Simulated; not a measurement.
# 3-layer tetragonal SnO (AA) in a perpendicular field, part 2 of 4

Wanted: the out-of-plane response of the 3-layer tetragonal SnO (AA). A positive field points along +c.

Plane-wave DFT, PBE-D3(BJ), built-in PAW (the session's first sound run).

So far. Step 2 (Relaxation): The lattice constant a goes from 3.850 to 3.833 Å.

### Step 3. Atoms held, field 0, start network

A sawtooth potential applies the field, turning back in the middle of the vacuum. With the dipole correction the typed value is the field outside the slab. The induced dipole is small, so the SCF threshold is tight.

The cell differs from the one that the last finished run ended in (c 51.443 → 29.916 Å).

The input, input.yaml:

```yaml
crystal:
  lattice:
    - [3.8327161235, 0.0, 0.0]
    - [0.0, 3.8327161235, 0.0]
    - [0.0, 0.0, 29.9156966704]
  atoms:
    - { symbol: Sn, position: [0.5, 0.0, 0.300845409] }
    - { symbol: O, position: [0.0, 0.0, 0.3399780859] }
    - { symbol: O, position: [0.5, 0.5, 0.3399780859] }
    - { symbol: Sn, position: [0.0, 0.5, 0.3790305099] }
    - { symbol: Sn, position: [0.5, 0.0, 0.461224049] }
    - { symbol: O, position: [0.0, 0.0, 0.5] }
    - { symbol: O, position: [0.5, 0.5, 0.5] }
    - { symbol: Sn, position: [0.0, 0.5, 0.538775951] }
    - { symbol: Sn, position: [0.5, 0.0, 0.6209694901] }
    - { symbol: O, position: [0.0, 0.0, 0.6600219141] }
    - { symbol: O, position: [0.5, 0.5, 0.6600219141] }
    - { symbol: Sn, position: [0.0, 0.5, 0.699154591] }
kpoints:
  mp_grid: { grid: [12, 12, 1] }
  band_path:
    path: [[0, 0, 0], [0.5, 0, 0], [0.5, 0.5, 0], [0, 0, 0]]
    npoints: 16
hamiltonian:
  xc: pbe
  dispersion: d3bj
scf:
  occupations: { method: fermi_dirac, width: 0.05 }
  convergence: { dr2_threshold: 1.0e-10 }
efield:
  axis: 3
  dipole_correction: true
  ramp_position: 0.97
  ramp_width: 0.06
  amplitude: 0
output:
  dos: { projected: true, e_range: [-6, 5] }
  bader: true
  write_potential: true
  write_density: true
  volumetric_format: npy
  elf: true
```

Launch:

```sh
dft run input.yaml --threads 4 --pin off --max-ram 12288MiB --backend cpu --events-out ev --progress --plain --runs-dir out
```

Numbers of over 12 decimals in the logs are rounded to 6 here.

What it wrote:

```text
[...]
Crystal: 12 atoms, lattice volume = 439.453 Å³
Basis set: ecut = 420 eV, 8611 PW (Γ)
Bands: 72, of which v1, the nominal top of the filled ones, is band 60 counted from 1 (59 counted from 0)
Symmetry: 8 space group operations
k-points: 28 of 144
[...]
SCF iter   1: F=—  HF=-39552.396569 eV  |F-HF|=—  |Δ(HF+E_count)|=         —  Δρ=1.44e-3  dr2=2.62e-2  ethr=1.77e-3  p=0.000 e·Å  D=3.64e-14 V/Å  ΔV_dip=-0.00 eV  dr2_dipole=1.52e-8  V_vac-E_F(+/−)=3.76/3.76 eV  ⟨swp⟩=6.9  Hψ=8028  notcnv=0  defer=10
efield: sawtooth ramp at fractional position 0.9700 (set: `efield.ramp_position`, or a place that a band, a saddle search or an elastic batch's reference lends), width 0.0600; the density the first Hamiltonian is built on has a dipole p = 0.000 e·Å; the dipole correction subtracts the counter field D = 3.64e-14 V/Å, which shifts the + side's vacuum level by -0.00 eV against the − side's; the planar-averaged density in the ramp window peaks in size at 3.2e-5 e/Å³
[...]
SCF iter   2: F=—  HF=-39552.401177 eV  |F-HF|=—  |Δ(HF+E_count)|=   4.61e-3  Δρ=1.19e-3  dr2=6.55e-3  ethr=2.19e-5  p=0.000 e·Å  D=2.81e-5 V/Å  ΔV_dip=-0.00 eV  dr2_dipole=4.14e-8  V_vac-E_F(+/−)=3.96/3.96 eV  ⟨swp⟩=2.5  Hψ=4258  notcnv=0  defer=153
[...]
SCF iter  12: F=-39552.402608 eV  HF=-39552.402608 eV  |F-HF|=5.09e-11  |Δ(HF+E_count)|=  1.09e-10  Δρ=5.90e-8  dr2=2.52e-11  ethr=1.00e-12  p=0.000 e·Å  D=2.75e-7 V/Å  ΔV_dip=-0.00 eV  dr2_dipole=5.27e-12  V_vac-E_F(+/−)=4.00/4.00 eV  ⟨swp⟩=2.0  Hψ=4565  notcnv=0
SCF 1 converged in 12 iterations: F = -39552.402608 eV  dr2 = 2.52e-11
[...]
NSCF: frozen V_eff on 49 k-points
efield: sawtooth ramp at fractional position 0.9700 (kept from the solve that this one continues, or follows in the run), width 0.0600; the density the first Hamiltonian is built on has a dipole p = 0.000 e·Å; the dipole correction subtracts the counter field D = 2.75e-7 V/Å, which shifts the + side's vacuum level by -0.00 eV against the − side's; the planar-averaged density in the ramp window peaks in size at 4.1e-6 e/Å³
[...]
SCF converged after 12 iterations
Free energy (F): -39552.402608 eV
[...]
Internal energy: -39552.402349 eV  (E = F + TS)
E sigma→0 (E₀):  -39552.402478 eV
Entropy (-TS):   -0.000259 eV (-0.022 meV/atom)
Fermi energy:    2.746210 eV
Dipole field:    D = -0.000002 V/Å  (p = -0.000004 e·Å, saw-weighted, corrected)
Work function:   Φ+ = 3.9954 eV   Φ− = 3.9953 eV
Levels:          The Fermi level and band energies are counted from a zero that moves with the ramp; work functions are not
[...]
--- Band table (eV; the first three rows and the last of 28) ---
  k-point 0: bands = [... 56 lower, -0.3672, 0.8419, 1.7460, 2.4380, 4.3901, 4.3928, 4.4584, 4.6637, ... 8 higher]
  k-point 1: bands = [... 56 lower, -0.1191, 0.8700, 1.7956, 2.4499, 4.5070, 4.5654, 4.6090, 4.8607, ... 8 higher]
  k-point 2: bands = [... 56 lower, 0.2164, 0.9309, 1.8504, 2.3780, 4.4168, 4.9296, 5.0238, 5.0639, ... 8 higher]
  k-point 27: bands = [... 56 lower, 0.4257, 0.4257, 0.8072, 0.8072, 2.9588, 2.9588, 3.8350, 3.8350, ... 8 higher]
--- Bader charges: 12 sites ---
  site symbol  charge [e]  shift [e]
     0     Sn      1.2790     0.0022
     1      O     -1.2697     0.0022
     2      O     -1.2697     0.0022
     3     Sn      1.2601     0.0022
     4     Sn      1.2660     0.0024
     5      O     -1.2657     0.0024
     6      O     -1.2657     0.0024
     7     Sn      1.2660     0.0024
     8     Sn      1.2602     0.0022
     9      O     -1.2697     0.0022
    10      O     -1.2697     0.0022
    11     Sn      1.2790     0.0022
  estimated error of the sums over rays = 4.9e-4 e
```

It took 91 s on 4 threads of Arm Neoverse V1, shared host; peak memory 1.8 GiB.

Reading the cycles: dr2 is the Hartree energy of the density residual (eV), the measure of convergence; HF is the Harris–Foulkes estimate of the energy, which meets the free energy F at convergence.

Numbers from this step:

```
energy at zero smearing            : -39552.4025 eV
dipole along the normal            : -4.39e-6 e·Å
gap along the path                 : 0.5070 eV
smallest direct gap along the path : 1.952 eV
ionisation energy, upper face      : 4.290 eV
electron affinity, upper face      : 3.783 eV
gap, the smaller of path and mesh  : 0.5070 eV
```

Running mean over a fixed 2.5 Å (it still follows the layers) of the planar mean; the ramp of the sawtooth is left out. Electron's electrostatic potential energy less the Fermi level against z:

```tsv
z (Å)	electron's electrostatic potential energy less the Fermi level (eV)
3.5	4.00
4.0	3.99
4.5	3.99
5.0	3.99
5.5	3.97
6.0	3.92
6.5	3.71
7.0	3.02
7.5	1.83
8.0	0.831
8.5	-0.678
9.0	-2.83
9.5	-4.31
10.0	-4.35
10.5	-4.38
11.0	-4.02
11.5	-2.39
12.0	-1.25
12.5	-1.08
13.0	-1.16
13.5	-2.00
14.0	-3.70
14.5	-4.45
15.0	-4.34
15.5	-4.43
16.0	-3.43
16.5	-1.77
17.0	-1.13
17.5	-1.08
18.0	-1.35
18.5	-2.69
19.0	-4.21
19.5	-4.36
20.0	-4.38
20.5	-4.20
21.0	-2.47
21.5	-0.352
22.0	1.02
22.5	2.02
23.0	3.19
23.5	3.77
24.0	3.93
24.5	3.98
25.0	3.99
25.5	3.99
26.0	3.99
26.5	4.00
```

The density of states has structure finer than the step of the table below, so its rows give means over 0.25 eV, whole bins alone (the curve runs from -6 to 2.19 eV). Peaks (eV: height): -5.810: 12.1, -5.150: 15.5, -3.110: 11.4, -2.500: 13.6, -1.780: 17.3, 1.860: 11.5, 2.160: 9.87.

Table of density of states by energy, zero at the Fermi level of the run, which the smearing sets inside the gap; means over each step:

energy (eV), density of states (states/eV a cell) and a bar:
```
    -5.75        8.8 #############################
    -5.50        7.2 ########################
    -5.25        9.2 ##############################
    -5.00        7.7 #########################
    -4.75        5.0 ################
    -4.50        5.6 ##################
    -4.25        6.3 #####################
    -4.00        6.8 ######################
    -3.75        7.1 #######################
    -3.50        5.9 ###################
    -3.25        7.7 #########################
    -3.00        9.0 #############################
    -2.75        8.6 ############################
    -2.50        8.5 ############################
    -2.25        5.1 #################
    -2.00        6.7 ######################
    -1.75        8.9 #############################
    -1.50        2.3 #######
    -1.25        1.9 ######
    -1.00        2.5 ########
    -0.75        0.7 ##
    -0.50        0.8 ##
    -0.25        0.4 #
     0.00        0.0 
     0.25        0.1 
     0.50        0.5 ##
     0.75        0.5 ##
     1.00        0.7 ##
     1.25        1.5 #####
     1.50        2.9 #########
     1.75        7.3 ########################
     2.00        5.9 ###################
```

Projected DOS per atom over height of the atomic layer and energy from the Fermi level. Layers: Sn O2 Sn Sn O2 Sn Sn O2 Sn from below.

Ten even steps from '_' (0.00 states/eV) to '@' (1.25 states/eV), each cell a mean:
```
@@::++--..--++::@@
==..++++..++++..==
____....__....____
__________________
__________________
__________________
__________________
__________________
__..::..__..::..__
....::..__..::....
@@==----::----==@@
**::--==::==--::**
--++++==++==++++--
..%%--::%%::--%%..
..%%::..@@..::%%..
..**....**....**..
..##..::##::..##..
..**....**....**..
..++....++....++..
::%%::::%%::::%%::
::##--::##::--##::
::##----%%----##::
```
Columns: height of the atomic layer (Å) from 9 to 20.9 (not evenly spaced); rows upwards: energy from the Fermi level (eV) from -5.96 to 2.14.

Electronic bands along the path, in eV, zero at the Fermi level of the run, which the smearing sets inside the gap:

```tsv
point	band 57	band 58	band 59	band 60	band 61	band 62	band 63	band 64
Γ	-3.11	-1.90	-1.00	-0.31	1.64	1.65	1.71	1.92
halfway	-2.27	-1.75	-1.02	-0.71	1.52	2.17	2.68	2.69
X	-2.14	-2.14	-1.76	-1.76	1.82	1.82	2.71	2.71
halfway	-2.27	-2.27	-1.95	-1.95	1.65	1.65	1.95	1.95
M	-2.32	-2.32	-1.94	-1.94	0.21	0.21	1.09	1.09
halfway	-2.33	-1.80	-1.37	-1.00	1.77	1.87	2.21	2.24
Γ	-3.11	-1.90	-1.00	-0.31	1.64	1.65	1.71	1.92
```

Electrostatic potential energy in the ca plane at fractional y = 0.000, with atoms of Sn and O within 0.2 Å of it. With pseudopotentials it is smooth inside the atoms' cores, unlike the true potential.

Ten even steps from '0' (-27 eV) to '9' (7 eV), each cell a mean:
```
99999999999999999999984002899999998500189999
99999999999999999998777548999998877754899999
99999999999999999974334789999997533478999999
99999999999999999854884489999985488448999998
99999999999999999847997379999984799737899998
99999999999999999846996379999984699637999998
99999999999999999863443689999986344358999998
99999999999999999986556789999998755678999999
99999999999999999998886105999999888610499999
99999999999999999999993001899999999300189999
```
Columns run along c (16.0 Å, from fractional 0.05 to 0.59 of the cell; values clipped at the 3rd and 97th percentile), rows up along a (3.8 Å). Atoms in or near the plane, at fractional coordinates: Sn at (0.30, 0.50), O at (0.34, 0.00), Sn at (0.46, 0.50), O at (0.50, 0.00).

ELF in the ca plane at fractional y = 0.000, with atoms of Sn and O within 0.2 Å of it. It is the smooth field of the valence electrons, not physical close to the nuclei.

Ten even steps from '0' (0.00) to '9' (0.95), each cell a mean:
```
00000000000000000111148768620000114876862000
00000000000000245664225887410023322588741002
00000000000013689864322343100255432234310025
00000000000037999853112110001575310221000147
00000000000148999741001210002674100121000167
00000000000147999752001210001674200121000157
00000000000025899854222121000365422212100036
00000000000001478864323665200135432356520013
00000000000000012332137888510012213788851001
00000000000000000000158648620000015864872000
```
Columns run along c (16.0 Å, from fractional 0.05 to 0.59 of the cell), rows up along a (3.8 Å). Atoms in or near the plane, at fractional coordinates: Sn at (0.30, 0.50), O at (0.34, 0.00), Sn at (0.46, 0.50), O at (0.50, 0.00).

Valence density in the ca plane at fractional y = 0.000, with atoms of Sn and O within 0.2 Å of it. It is the smooth field of the valence electrons, not physical close to the nuclei.

Ten steps, logarithmic in the rise over the least value, from '0' (0 e/Å³) to '9' (13 e/Å³), each cell a mean:
```
00000000000000000000125786310000012578631000
00000000000000000011223553210001122355421000
00000000000000000123443321100012344332110001
00000000000000000136876310000113578631000011
00000000000000001247997410000124799741000012
00000000000000001247997310000123699731000012
00000000000000000124664211000012466421100001
00000000000000000112333332100011233333210001
00000000000000000001124675210000112467531000
00000000000000000000136886310000012588741000
```
Columns run along c (16.0 Å, from fractional 0.05 to 0.59 of the cell), rows up along a (3.8 Å). Atoms in or near the plane, at fractional coordinates: Sn at (0.30, 0.50), O at (0.34, 0.00), Sn at (0.46, 0.50), O at (0.50, 0.00).

The gap is 0.51 eV, with the valence edge 4.29 eV and the conduction edge 3.78 eV under the upper vacuum level.

### Step 4. Atoms held, field 0.1 V/Å

Changes to input.yaml since step 3:

```diff
@@ -32,8 +32,6 @@
   dipole_correction: true
-  ramp_position: 0.97
-  ramp_width: 0.06
-  amplitude: 0
+  ramp_position: 0.9696
+  ramp_width: 0.0608
+  amplitude: 0.1
 output:
-  dos: { projected: true, e_range: [-6, 5] }
-  bader: true
   write_potential: true
@@ -41,2 +39 @@
   volumetric_format: npy
-  elf: true
```

What it wrote:

```text
[...]
Crystal: 12 atoms, lattice volume = 439.453 Å³
Basis set: ecut = 420 eV, 8611 PW (Γ)
Bands: 72, of which v1, the nominal top of the filled ones, is band 60 counted from 1 (59 counted from 0)
Symmetry: 8 space group operations
k-points: 28 of 144
[...]
k-point 0: bands = [... 56 lower, -0.3015, 0.8389, 1.7454, 2.4398, 4.3123, 4.3949, 4.5120, 4.6796, ... 8 higher]
  k-point 1: bands = [... 56 lower, -0.1117, 0.8681, 1.7947, 2.4518, 4.4422, 4.5676, 4.6510, 4.8731, ... 8 higher]
  k-point 2: bands = [... 56 lower, 0.2157, 0.9315, 1.8487, 2.3803, 4.4112, 4.8952, 4.9861, 5.1166, ... 8 higher]
  k-point 27: bands = [... 56 lower, 0.4224, 0.4280, 0.7416, 0.8793, 2.9562, 2.9562, 3.8352, 3.8352, ... 8 higher]
[key lines of the parts left out:]
SCF converged after 15 iterations
Free energy (F): -39552.407928 eV
Fermi energy:    2.745932 eV
Dipole field:    D = 0.043815 V/Å  (p = 0.106409 e·Å, saw-weighted, corrected)
```

Run time: 71 s. Hardware: 4 threads; peak memory 1.5 GiB.

The dipole is 0.106 e·Å, and the gap 0.503 eV.

### Step 5. Single point, field -0.1 V/Å

Changes to input.yaml since step 4:

```diff
@@ -34,3 +34,3 @@
   ramp_width: 0.0608
-  amplitude: 0.1
+  amplitude: -0.1
 output:
```

What it wrote:

```text
[...]
Crystal: 12 atoms, lattice volume = 439.453 Å³
Basis set: ecut = 420 eV, 8611 PW (Γ)
Bands: 72, of which v1, the nominal top of the filled ones, is band 60 counted from 1 (59 counted from 0)
Symmetry: 8 space group operations
k-points: 28 of 144
[...]
k-point 0: bands = [... 56 lower, -0.3015, 0.8389, 1.7454, 2.4398, 4.3123, 4.3949, 4.5120, 4.6796, ... 8 higher]
  k-point 1: bands = [... 56 lower, -0.1117, 0.8681, 1.7947, 2.4518, 4.4422, 4.5676, 4.6510, 4.8731, ... 8 higher]
  k-point 2: bands = [... 56 lower, 0.2157, 0.9315, 1.8487, 2.3803, 4.4112, 4.8952, 4.9861, 5.1166, ... 8 higher]
  k-point 27: bands = [... 56 lower, 0.4224, 0.4280, 0.7416, 0.8793, 2.9562, 2.9562, 3.8352, 3.8352, ... 8 higher]
[key lines of the parts left out:]
SCF converged after 15 iterations
Free energy (F): -39552.407928 eV
Fermi energy:    2.745932 eV
Dipole field:    D = -0.043815 V/Å  (p = -0.106409 e·Å, saw-weighted, corrected)
```

Run time: 70 s. Hardware: 4 threads; peak memory 1.5 GiB; 4.6 min of CPU time.

The dipole is -0.106 e·Å, and the gap 0.503 eV.

### Step 6. Atoms held, field 0.5 V/Å

Changes to input.yaml since step 5:

```diff
@@ -32,5 +32,5 @@
   dipole_correction: true
-  ramp_position: 0.9696
-  ramp_width: 0.0608
-  amplitude: -0.1
+  ramp_position: 0.915
+  ramp_width: 0.17
+  amplitude: 0.5
 output:
```

What it wrote:

```text
[...]
Crystal: 12 atoms, lattice volume = 439.453 Å³
Basis set: ecut = 420 eV, 8611 PW (Γ)
Bands: 72, of which v1, the nominal top of the filled ones, is band 60 counted from 1 (59 counted from 0)
Symmetry: 8 space group operations
k-points: 28 of 144
[...]
k-point 0: bands = [... 56 lower, -0.0550, 0.7694, 1.7300, 2.4796, 3.8044, 4.2842, 4.6393, 4.7895, ... 8 higher]
  k-point 1: bands = [... 56 lower, 0.0156, 0.8230, 1.7743, 2.4928, 3.9288, 4.4593, 4.7560, 4.9030, ... 8 higher]
  k-point 2: bands = [... 56 lower, 0.2026, 0.9426, 1.8140, 2.4290, 4.1947, 4.4814, 4.8846, 5.1248, ... 8 higher]
  k-point 27: bands = [... 56 lower, 0.5817, 0.6085, 0.6455, 1.1867, 2.8961, 2.8961, 3.8356, 3.8356, ... 8 higher]
[key lines of the parts left out:]
SCF converged after 15 iterations
Free energy (F): -39552.535779 eV
Fermi energy:    2.737898 eV
Dipole field:    D = 0.219661 V/Å  (p = 0.533462 e·Å, saw-weighted, corrected)
```

Run time: 76 s. Hardware: 4 threads; peak memory 1.5 GiB; 5 min of CPU time.

The dipole is 0.533 e·Å, and the gap 0.401 eV.

### Step 7. Atoms held, field -0.3 V/Å

Changes to input.yaml since step 6:

```diff
@@ -32,6 +32,8 @@
   dipole_correction: true
-  ramp_position: 0.915
-  ramp_width: 0.17
-  amplitude: 0.5
+  ramp_position: 0.9672
+  ramp_width: 0.0656
+  amplitude: -0.3
 output:
+  dos: { projected: true, e_range: [-6, 5] }
+  bader: true
   write_potential: true
@@ -39 +41,2 @@
   volumetric_format: npy
+  elf: true
```

What it wrote:

```text
[...]
Crystal: 12 atoms, lattice volume = 439.453 Å³
Basis set: ecut = 420 eV, 8611 PW (Γ)
Bands: 72, of which v1, the nominal top of the filled ones, is band 60 counted from 1 (59 counted from 0)
Symmetry: 8 space group operations
k-points: 28 of 144
[...]
0     Sn      1.2949     0.0022
     1      O     -1.2697     0.0022
     2      O     -1.2697     0.0022
     3     Sn      1.2582     0.0023
     4     Sn      1.2676     0.0023
     5      O     -1.2656     0.0024
     6      O     -1.2656     0.0024
     7     Sn      1.2643     0.0024
     8     Sn      1.2618     0.0022
     9      O     -1.2695     0.0022
    10      O     -1.2695     0.0022
    11     Sn      1.2627     0.0022
  estimated error of the sums over rays = 4.7e-4 e
[key lines of the parts left out:]
SCF converged after 15 iterations
Free energy (F): -39552.450509 eV
Fermi energy:    2.743532 eV
Dipole field:    D = -0.131554 V/Å  (p = -0.319489 e·Å, saw-weighted, corrected)
```

Run time: 98 s. Hardware: 4 threads; peak memory 1.8 GiB; 6.4 min of CPU time.

The dipole is -0.319 e·Å, and the gap 0.468 eV.

### Step 8. Response, atoms held

This step: plane-wave DFT, PBE-D3(BJ), built-in PAW; response to a field along the normal, atoms held.

The dipoles give the slope, and the difference of two potentials shows where the field is screened.

Numbers from this step:

```yaml
equivalent_conductor_thickness_p_eps_0ae: 13.11 Å
distance_between_the_outer_atoms: 11.92 Å
```

Table of dipole of the cell by applied field:

```tsv
applied field (V/Å)	dipole of the cell (e·Å)
-0.300	-0.319
-0.100	-0.106
0.000	-4.4e-6
0.100	0.106
0.500	0.533
```

Local field over the applied field, running mean. From the potentials at -0.1 and 0.1 V/Å; running mean over 2.5 Å. Table of local field over applied field by z:

```tsv
z (Å)	local field over applied field
5	0.986
6	0.918
7	0.690
8	0.393
9	0.175
10	0.124
11	0.136
12	0.141
13	0.145
14	0.139
15	0.131
16	0.139
17	0.147
18	0.139
19	0.135
20	0.125
21	0.185
22	0.417
23	0.715
24	0.928
25	0.988
```

The induced electron density oscillates, so the rows of the table below give means over windows of 1 Å about each position, cut where the curve ends. Its maxima inside the range that stand out by 2 % of the span (Å: e/Å³ per V/Å): 7.6: 0.00303, 9.1: 7.5e-4, 10.3: 6.7e-4, 12.0: 8.4e-4, 14.2: 8.3e-4, 15.1: 6.9e-4, 16.8: 8.5e-4, 19.0: 8.2e-4, 19.9: 8.3e-4, 21.4: 3.5e-6. Its minima: 8.5: -3.5e-6, 10.0: -8.3e-4, 10.9: -8.2e-4, 13.2: -8.5e-4, 14.8: -6.9e-4, 15.7: -8.3e-4, 17.9: -8.4e-4, 19.6: -6.7e-4, 20.8: -7.5e-4, 22.3: -0.00303.

Electrons, planar mean, per unit field. The induced electron density by z; means over each step:

```tsv
z (Å)	induced electron density (e/Å³ per V/Å)
5	7.8e-5
6	4.8e-4
7	0.00196
8	0.00192
9	5.0e-4
10	3.1e-5
11	-5.1e-4
12	4.8e-4
13	-4.8e-4
14	5.1e-4
15	-3.8e-5
16	-4.4e-4
17	4.4e-4
18	-4.5e-4
19	4.4e-4
20	-4.9e-5
21	-4.6e-4
22	-0.00215
23	-0.00180
24	-4.1e-4
25	-6.6e-5
```

The smaller of the gaps on the path and on the k-mesh, counted as 0 under 0.03 eV. The gap by applied field:

```tsv
applied field (V/Å)	gap (eV)
-0.300	0.468
-0.100	0.503
0.000	0.507
0.100	0.503
0.500	0.401
```

By hand: between -0.1 and 0.1 V/Å the dipole changes by 0.2128 e·Å, a slope of 1.064 e·Å²/V. A perfect conductor of thickness t has p = ε₀AEt, so t = 180.95 × 1.064 / 14.690 = 13.11 Å (e/ε₀ = 180.95 V·Å, A in Å²).

The induced dipole is that of a conductor 13.11 Å thick.

(Continued in part 3 of 4.)

[Logs are printed without paths, hosts, clocks, repeated set-up lines and the standing remarks that a program may print on its own settings, such as how far it seeks lower states.]

[Hosts, paths, dates, database ids (printed as entryN), source tags and the programs' standing remarks are cut or masked in the printed files.]

[Maps of the electrostatic potential energy from the program leave out the sawtooth potential of an applied field or a dipole correction, so their vacuum need not be flat; planar profiles and work functions include it.]
